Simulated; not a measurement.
# Metal on semiconductor: SiC/Zr, part 2 of 5

Wanted: barrier heights, local density of states and T(E) for SiC/Zr. The semiconductor is SiC zinc blende(111), undoped, with its far face capped by hydrogen, and the metal is Zr hcp(0001), in direct contact. After relaxation the nearest pair at the metal is Zr–Si at 3.08 Å, at a slant. The common net has a side of 3.097 Å, which strains the semiconductor by +0.0 % and the metal by -4.1 %, against typed lattice constants near PBE's. The first steps treat the bulk crystals alone.

PBE DFT, plane waves, PAW files (the session's first sound run).

So far. Step 2 (The strained electrode, 6 atoms, electrode SiC zinc …): Little changed from the start: no atom moved by 0.005 Å and no cell edge by 0.1 %.

## 4. Relaxing the interfaces

System of this step: SiC/Zr. The cell holds 18 atoms: 6 C, 6 Si, 5 Zr and 1 H. Cell: a = 3.097 Å, b = 3.097 Å, c = 42.234 Å, α = 90.0°, β = 90.0°, γ = 120.0°. Vacuum lies along c.

The bonds at the contact set its dipole, and with it the barrier heights, so the interface is relaxed first in a short slab. The dipole correction removes the field between the unlike outer faces.

input.yaml

```yaml
crystal:
  lattice:
    - [3.097, 0.0, 0.0]
    - [-1.5485, 2.6820806755, 0.0]
    - [0.0, 0.0, 42.2337954807]
  atoms:
    - { symbol: C, position: [0.0, 0.0, 0.189421763] }
    - { symbol: Si, position: [0.33333333, 0.66666667, 0.2043912155] }
    - { symbol: C, position: [0.33333333, 0.66666667, 0.2492995727] }
    - { symbol: Si, position: [0.66666667, 0.33333333, 0.2642690251] }
    - { symbol: C, position: [0.66666667, 0.33333333, 0.3091773823] }
    - { symbol: Si, position: [0.0, 0.0, 0.3241468348] }
    - { symbol: C, position: [0.0, 0.0, 0.3696080579] }
    - { symbol: Si, position: [0.33333333, 0.66666667, 0.3845775103] }
    - { symbol: C, position: [0.33333333, 0.66666667, 0.4294858675] }
    - { symbol: Si, position: [0.66666667, 0.33333333, 0.4444553199] }
    - { symbol: C, position: [0.66666667, 0.33333333, 0.4893636772] }
    - { symbol: Si, position: [0.0, 0.0, 0.5043331296] }
    - { symbol: Zr, position: [0.33333333, 0.66666667, 0.5586938119] }
    - { symbol: Zr, position: [0.66666667, 0.33333333, 0.6216649181] }
    - { symbol: Zr, position: [0.33333333, 0.66666667, 0.6846360244] }
    - { symbol: Zr, position: [0.66666667, 0.33333333, 0.7476071307] }
    - { symbol: Zr, position: [0.33333333, 0.66666667, 0.810578237] }
    - { symbol: H, position: [0.0, 0.0, 0.1633762706] }
kpoints:
  mp_grid: { grid: [8, 8, 1] }
scf:
  occupations: { method: fermi_dirac, width: 0.1 }
  max_iter: 150
hamiltonian:
  xc: pbe
efield:
  axis: 3
  dipole_correction: true
relax:
  f_tol: 0.04
  max_steps: 60
output:
  forces: true
```

Command:

```bash
dft run input.yaml --threads 8 --pin off --max-ram 16384MiB --backend cpu --events-out ev --progress --plain --runs-dir out
```

Numbers of over 12 decimals in the logs are rounded to 6 here.

The log of the run:

```text
[...]
Crystal: 18 atoms, lattice volume = 350.811 Å³
Basis set: ecut = 420 eV, 6801 PW (Γ), exchange–correlation on 48×48×576 points (8 copies of the dense FFT grid, shifted against one another)
Bands: 73, of which v1, the nominal top of the filled ones, is band 55 counted from 1 (54 counted from 0)
Symmetry: 6 space group operations
[...]
k-points: 10 of 64 (time reversal used)
[...]
SCF iter   1: F=—  HF=-26256.582088 eV  |F-HF|=—  |Δ(HF+E_count)|=         —  Δρ=6.32e-3  dr2=5.42e0  ethr=1.77e-3  p=-0.105 e·Å  D=-5.44e-2 V/Å  ΔV_dip=2.30 eV  dr2_dipole=1.12e0  V_vac-E_F(+/−)=4.56/2.27 eV  ⟨swp⟩=12.1  Hψ=4540  notcnv=0  defer=6
efield: sawtooth ramp at fractional position 0.9370 (placed from the atoms, in the widest stretch of the axis that holds none; the zero of the levels goes with the place), width 0.1000; the density the first Hamiltonian is built on has a dipole p = -0.105 e·Å; the dipole correction subtracts the counter field D = -5.44e-2 V/Å, which shifts the + side's vacuum level by +2.30 eV against the − side's; the planar-averaged density in the ramp window peaks in size at 3.0e-4 e/Å³
[...]
SCF iter   2: F=—  HF=-26256.849897 eV  |F-HF|=—  |Δ(HF+E_count)|=   2.68e-1  Δρ=1.02e-2  dr2=6.98e0  ethr=1.77e-3  p=0.062 e·Å  D=3.17e-2 V/Å  ΔV_dip=-1.34 eV  dr2_dipole=8.64e0  V_vac-E_F(+/−)=4.22/5.56 eV  ⟨swp⟩=5.1  Hψ=1425  notcnv=0  defer=16  recentre
[...]
SCF iter  11: F=-26256.498619 eV  HF=-26256.498626 eV  |F-HF|=7.32e-6  |Δ(HF+E_count)|=   1.57e-6  Δρ=3.39e-5  dr2=9.18e-6  ethr=3.67e-8  p=-0.063 e·Å  D=-3.26e-2 V/Å  ΔV_dip=1.38 eV  dr2_dipole=2.57e-6  V_vac-E_F(+/−)=4.25/2.87 eV  ⟨swp⟩=5.0  Hψ=2181  notcnv=0
WARN: efield: at this solve's end the planar-averaged density reaches 9.25e-5 e/Å³ inside the ramp window [0.9133, 0.0607] (bound 1e-5 e/Å³); the window's nearer edge stands 4.34 Å from this solve's nearest atom along the axis. Its work functions, free energy, forces, stress, dipole, levels and responses can be off, and this figure does not tell by how much. A short vacuum, a low `basis.ecutwfc` or `basis.ecutrho_ratio` and negative occupations (`scf.occupations.method`) can put density there. See the manual's quickstart, § The vacuum guard
SCF 1 converged in 11 iterations: F = -26256.498619 eV  dr2 = 9.18e-6
[...]
relax step   1: F+E_penalty+E_count = -26256.49861852 eV  Δ(F+E_penalty+E_count) = +0.000e0 eV  max|allowed force component| = 9.007e-1 eV/Å  Δτ_max = 0.0000 Å  (11 SCF iters, dr2 threshold 4.00e-5 eV, accepted)
[...]
SCF iter   1: F=—  HF=-26256.767979 eV  |F-HF|=—  |Δ(HF+E_count)|=         —  Δρ=8.19e-3  dr2=1.49e0  ethr=1.37e-3  p=-0.063 e·Å  D=-3.26e-2 V/Å  ΔV_dip=1.38 eV  dr2_dipole=7.71e-2  V_vac-E_F(+/−)=4.27/2.90 eV  ⟨swp⟩=1.2  Hψ=2644  notcnv=0  defer=16
efield: sawtooth ramp at fractional position 0.9370 (handed on by an earlier solve), width 0.1000; the density the first Hamiltonian is built on has a dipole p = -0.063 e·Å; the dipole correction subtracts the counter field D = -3.26e-2 V/Å, which shifts the + side's vacuum level by +1.38 eV against the − side's; the planar-averaged density in the ramp window peaks in size at 7.5e-5 e/Å³
[...]
SCF iter   2: F=—  HF=-26256.731342 eV  |F-HF|=—  |Δ(HF+E_count)|=   3.66e-2  Δρ=6.37e-3  dr2=1.05e0  ethr=1.37e-3  p=-0.094 e·Å  D=-4.87e-2 V/Å  ΔV_dip=2.06 eV  dr2_dipole=1.34e-1  V_vac-E_F(+/−)=4.20/2.14 eV  ⟨swp⟩=4.3  Hψ=1522  notcnv=0  defer=18
[...]
SCF iter   8: F=-26256.614849 eV  HF=-26256.614850 eV  |F-HF|=9.93e-7  |Δ(HF+E_count)|=   1.54e-5  Δρ=4.84e-5  dr2=1.17e-5  ethr=4.65e-8  p=-0.062 e·Å  D=-3.21e-2 V/Å  ΔV_dip=1.36 eV  dr2_dipole=7.47e-8  V_vac-E_F(+/−)=4.25/2.89 eV  ⟨swp⟩=5.0  Hψ=2439  notcnv=0
[...]
SCF 2 converged in 8 iterations: F = -26256.614849 eV  dr2 = 1.17e-5
relax step   2: F+E_penalty+E_count = -26256.61484945 eV  Δ(F+E_penalty+E_count) = -1.162e-1 eV  max|allowed force component| = 4.636e-1 eV/Å  Δτ_max = 0.1990 Å  (8 SCF iters, dr2 threshold 5.07e-5 eV, accepted)
SCF iter   1: F=—  HF=-26256.728719 eV  |F-HF|=—  |Δ(HF+E_count)|=         —  Δρ=7.80e-3  dr2=6.26e0  ethr=3.10e-3  p=-0.062 e·Å  D=-3.21e-2 V/Å  ΔV_dip=1.36 eV  dr2_dipole=1.53e0  V_vac-E_F(+/−)=4.25/2.90 eV  ⟨swp⟩=4.5  Hψ=1729  notcnv=0  defer=2
[...]
SCF iter   9: F=-26256.647446 eV  HF=-26256.647449 eV  |F-HF|=2.86e-6  |Δ(HF+E_count)|=   7.83e-8  Δρ=2.18e-5  dr2=7.48e-6  ethr=1.23e-8  p=-0.059 e·Å  D=-3.07e-2 V/Å  ΔV_dip=1.29 eV  dr2_dipole=9.59e-8  V_vac-E_F(+/−)=4.27/2.98 eV  ⟨swp⟩=5.0  Hψ=2435  notcnv=0
[...]
SCF 3 converged in 9 iterations: F = -26256.647446 eV  dr2 = 7.48e-6
relax step   3: F+E_penalty+E_count = -26256.64744599 eV  Δ(F+E_penalty+E_count) = -3.260e-2 eV  max|allowed force component| = 1.307e-1 eV/Å  Δτ_max = 0.1370 Å  (9 SCF iters, dr2 threshold 1.34e-5 eV, accepted)
SCF iter   1: F=—  HF=-26256.649609 eV  |F-HF|=—  |Δ(HF+E_count)|=         —  Δρ=1.37e-3  dr2=9.75e-2  ethr=1.57e-3  p=-0.059 e·Å  D=-3.07e-2 V/Å  ΔV_dip=1.29 eV  dr2_dipole=1.66e-2  V_vac-E_F(+/−)=4.27/2.98 eV  ⟨swp⟩=2.1  Hψ=1051  notcnv=0  defer=20
[...]
SCF iter  10: F=-26256.648371 eV  HF=-26256.648371 eV  |F-HF|=1.45e-8  |Δ(HF+E_count)|=  9.13e-10  Δρ=2.38e-6  dr2=4.79e-8  ethr=9.17e-11  p=-0.056 e·Å  D=-2.88e-2 V/Å  ΔV_dip=1.22 eV  dr2_dipole=3.27e-10  V_vac-E_F(+/−)=4.26/3.04 eV  ⟨swp⟩=5.0  Hψ=2375  notcnv=0
[...]
SCF 4 converged in 10 iterations: F = -26256.648371 eV  dr2 = 4.79e-8
relax step   4: F+E_penalty+E_count = -26256.64837113 eV  Δ(F+E_penalty+E_count) = -9.251e-4 eV  max|allowed force component| = 3.201e-2 eV/Å  Δτ_max = 0.0207 Å  (10 SCF iters, accepted)
SCF converged after 10 iterations
Free energy (F): -26256.648371 eV
[...]
Internal energy: -26256.436593 eV  (E = F + TS)
E sigma→0 (E₀):  -26256.542482 eV
Entropy (-TS):   -0.211778 eV (-11.765 meV/atom)
Fermi energy:    7.272982 eV
Dipole field:    D = -0.028758 V/Å  (p = -0.055753 e·Å, saw-weighted, corrected)
Work function:   Φ+ = 4.2564 eV (in doubt: plateau slope 1.8e-2 eV/Å)   Φ− = 3.0448 eV
Levels:          The Fermi level and band energies are counted from a zero that moves with the ramp; work functions are not
Vacuum region:   at the solve's end the planar-averaged density reaches 1.16e-4 e/Å³ inside the ramp window [0.9133, 0.0607] (bound 1e-5 e/Å³)
[...]
--- Forces (eV/Å), atoms counted from 1 ---
  atom   1  C     -0.00000000     0.00000000     0.01886623
  atom   2  Si     0.00000000    -0.00000000    -0.00272778
  atom   3  C     -0.00000000     0.00000000     0.00109615
  atom   4  Si     0.00000000    -0.00000000    -0.00083671
  atom   5  C     -0.00000000     0.00000000    -0.00189058
  atom   6  Si     0.00000000    -0.00000000     0.02849880
  atom   7  C     -0.00000000     0.00000000    -0.03200515
  atom   8  Si     0.00000000    -0.00000000     0.00236472
  atom   9  C     -0.00000000     0.00000000     0.00727852
  atom  10  Si     0.00000000    -0.00000000     0.00277733
  atom  11  C     -0.00000000     0.00000000    -0.00809085
  atom  12  Si     0.00000000    -0.00000000     0.00031233
  atom  13  Zr     0.00000000     0.00000000     0.00275601
  atom  14  Zr    -0.00000000    -0.00000000    -0.00171933
  atom  15  Zr     0.00000000     0.00000000    -0.00025179
  atom  16  Zr     0.00000000    -0.00000000    -0.00283414
  atom  17  Zr     0.00000000     0.00000000     0.00315663
  atom  18  H      0.00000000    -0.00000000    -0.01664880
  max |Σ_I F_I| component: 1.02e-4 eV/Å
--- Relaxed structure (4 steps of the walk, 4 accepted, 0 SCFs on fresh bases) ---
  F+E_penalty+E_count = -26256.64837113 eV   max|allowed force component| = 3.201e-2 eV/Å
  atoms:
    - { symbol: C, position: [1.4094153870981664e-17, -1.861793811379163e-17, 0.188832] }
    - { symbol: Si, position: [0.333333, 0.666667, 0.202953] }
    - { symbol: C, position: [0.333333, 0.666667, 0.247831] }
    - { symbol: Si, position: [0.666667, 0.333333, 0.262828] }
    - { symbol: C, position: [0.666667, 0.333333, 0.307726] }
    - { symbol: Si, position: [1.3655890642963905e-17, -1.861793811379163e-17, 0.322689] }
    - { symbol: C, position: [1.339724222558003e-17, -1.861793811379163e-17, 0.367637] }
    - { symbol: Si, position: [0.333333, 0.666667, 0.382591] }
    - { symbol: C, position: [0.333333, 0.666667, 0.427525] }
    - { symbol: Si, position: [0.666667, 0.333333, 0.442457] }
    - { symbol: C, position: [0.666667, 0.333333, 0.487385] }
    - { symbol: Si, position: [1.395286994293671e-17, -1.8617938113791633e-17, 0.503463] }
    - { symbol: Zr, position: [0.333333, 0.666667, 0.562913] }
    - { symbol: Zr, position: [0.666667, 0.333333, 0.624676] }
    - { symbol: Zr, position: [0.333333, 0.666667, 0.688729] }
    - { symbol: Zr, position: [0.666667, 0.333333, 0.753119] }
    - { symbol: Zr, position: [0.333333, 0.666667, 0.813073] }
    - { symbol: H, position: [1.402906701751715e-17, -1.861793811379163e-17, 0.162658] }
```

Wall time 36 s (8 threads of Intel Xeon at 2.10GHz (Emerald Rapids), shared host); peak memory 1.3 GiB.

The steps of the relaxation:

| step | energy less that of the first step (eV) | largest force component (eV/Å) |
| --- | --- | --- |
| 1 | 0.0000 | 0.9007 |
| 2 | -0.1162 | 0.4636 |
| 3 | -0.1488 | 0.1307 |
| 4 | -0.1498 | 0.0320 |

Forces are held to the 6 operations that the run works with; a distortion that breaks them can't arise in this run.

The atoms that moved most (Å):

| atom | dx | dy | dz | length |
| --- | --- | --- | --- | --- |
| Zr16 | 0.000 | 0.000 | 0.233 | 0.233 |
| Zr13 | 0.000 | 0.000 | 0.178 | 0.178 |
| Zr15 | 0.000 | 0.000 | 0.173 | 0.173 |
| Zr14 | 0.000 | 0.000 | 0.127 | 0.127 |
| Zr17 | 0.000 | 0.000 | 0.105 | 0.105 |
| Si10 | 0.000 | 0.000 | -0.084 | 0.084 |
| Si8 | 0.000 | 0.000 | -0.084 | 0.084 |
| C11 | 0.000 | 0.000 | -0.084 | 0.084 |

This step gave:

```yaml
free_energy: -26256.6484 eV
fermi_energy: 7.273 eV
```

The largest force component on a free atom ends at 0.032 eV/Å. At one or more of this run's solves the program warned of density in the dipole ramp over its bound, where dipole, forces and levels can be off.

(Continued in part 3 of 5.)

[Logs are printed without paths, hosts, clocks, repeated set-up lines and the standing remarks that a program may print on its own settings, such as how far it seeks lower states.]

[Hosts, paths, dates, database ids (printed as entryN), source tags and the programs' standing remarks are cut or masked in the printed files.]
